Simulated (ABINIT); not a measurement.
Computed results, one entry a study.

```cif
data_inh
_symmetry_space_group_name_H-M 'P6_3/mmc'
_symmetry_Int_Tables_number 194
_cell_length_a 3.5714
_cell_length_b 3.5714
_cell_length_c 5.6504
_cell_angle_alpha 90.000
_cell_angle_beta 90.000
_cell_angle_gamma 120.000
_cell_volume 62.41
loop_
_atom_site_label
_atom_site_type_symbol
_atom_site_symmetry_multiplicity
_atom_site_Wyckoff_symbol
_atom_site_fract_x
_atom_site_fract_y
_atom_site_fract_z
_atom_site_occupancy
In1 In 2 c 0.33333 0.66667 0.25000 1
H1 H 2 d 0.66667 0.33333 0.25000 1
_calc_subject 'InH (P6_3/mmc): zone-centre phonons'
_calc_method 'DFT LDA, scalar-relativistic, plane waves, HGH norm-conserving pseudopotentials'
_calc_program 'ABINIT 10.8.3'
_calc_settings_of_one_run 'cutoff 43 Ha, 9×9×6 k-mesh, ecutsm 3 Ha, nonlocal form spherical harmonics, Gaussian occupations, smearing width 0.01 Ha, q point (0, 0, 0), tolvrs 1.00e-10'
_calc_notes 'The structure was built from a prototype and need not be the compound’s stable phase. The program’s warnings: Pseudopotential file pspxc: 1, not equal TO input ixc: 7 
. The HGH files keep few electrons and have no core correction, which is cheap but rough for In. In a metal the frequencies hang on the k mesh and the smearing, most of all near Kohn anomalies.'
_calc_space_group_after_relaxation 'P6_3/mmc'
_calc_volume_per_atom '15.6 Å³'
_calc_highest_optical_zone_centre_mode_no_lo_to_term '552.6 cm⁻¹'
_calc_lowest_optical_zone_centre_mode '-778.8 cm⁻¹'
_calc_imaginary_optical_modes_at_the_zone_centre_no_q_mesh_in_this_session 'yes'
```

Measured cost of this study's runs, whether or not they are used above (ABINIT, LDA, InH, 4 atoms), on shared hosts:

| run | k-mesh | cutoff | hardware | runs | wall time |
| --- | --- | --- | --- | --- | --- |
| single point | 6×6×4 | 43 Ha | 4 MPI ranks of Arm Neoverse V1 | 1 | 11 s |
| relax cell and atoms | 6×6×4 | 34.4 Ha | 4 MPI ranks of Arm Neoverse V1 | 2 | 9.3 s to 3.2 min each |
| relax cell and atoms | 9×9×6 | 43 Ha | 4 MPI ranks of Arm Neoverse V1 | 1 | 2.2 min |
| single point | 9×9×6 | 43 Ha | 4 MPI ranks of Arm Neoverse V1 | 1 | 18 s |
| zone-centre linear response | 9×9×6 | 43 Ha | 4 MPI ranks of Arm Neoverse V1 | 1 | 2.2 min |
| zone-centre analysis | 9×9×6 | 43 Ha | 1 thread of Arm Neoverse V1 | 1 | 0.51 s |

Each time is that of one step. Some steps read the files of earlier runs, which need not all be listed here.

[Host names and launcher messages were left out of these logs when they were recorded.]

[Logs are printed without paths, hosts, clocks, repeated set-up lines and the standing remarks that a program may print on its own settings, such as how far it seeks lower states.]

[Hosts, paths, dates, database ids (printed as entryN), source tags and the programs' standing remarks are cut or masked in the printed files.]
